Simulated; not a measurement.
Planning a GW calculation on In2S3 (alpha (ferroelectric) quintuple layer).

The cell holds 5 atoms: 3 S and 2 In. Its edges and angles: a = 3.928 Å, b = 3.928 Å, c = 36.000 Å, α = 90.0°, β = 90.0°, γ = 120.0°. Vacuum lies along c.

```xyz
5
Lattice="3.9281 0.0000 0.0000 -1.9640 3.4018 0.0000 0.0000 0.0000 36.0000" Properties=species:S:1:pos:R:3
S     0.0000    0.0000   21.1940
In    0.0000    2.2679   20.0487
S     0.0000    2.2679   17.6384
In    1.9640    1.1339   16.0113
S     0.0000    0.0000   14.8060
```

The structure was relaxed with PBE. The runs that relaxed it are not among those shown. PAW set soft_2, made with PBE.

Runs so far (start PBE, default PAW files, 6×6×1 mesh). Times are wall times on 8 threads of Intel Xeon 6975P-C (Granite Rapids), shared host, good to a factor of about two.

```
bands summed  cutoff (eV)  gap on the mesh (eV)     time
         116         19.5                 2.379     17 s
         288           39                 2.292     74 s
         594           65                 2.320  2.8 min
```

**Question.** What should the next rung give, with 1073 bands and screening to 97.5 eV, and where is the limit?

The error falls about as one over the bands when the cutoff rises with them. A line through the two highest rungs given predicts 2.331 eV; the run gave 2.353 eV, a miss of 0.022 eV, so the law fails here: the steps don't follow it yet. The two highest rungs put the limit near 2.395 eV, the pair below near 2.346 eV; neither can be trusted until a further rung is run.

Gaps are over the mesh's points; an edge off the mesh would be missed. Limits: not at the basis limit; coarse mesh for a sheet; no spin-orbit coupling.

[Paths, hosts, dates, memory and timing lines, banners, echoed tables and standing remarks are left out of the program output.]

[Logs are printed without paths, hosts, clocks, repeated set-up lines and the standing remarks that a program may print on its own settings, such as how far it seeks lower states.]

[Runs of the session that timed out or met a known fault of the program may be left out.]

[Cells called generated may have been cut or substituted from an entry of the Crystallography Open Database or the Materials Project.]

[Hosts, paths, dates, database ids (printed as entryN), source tags and the programs' standing remarks are cut or masked in the printed files.]
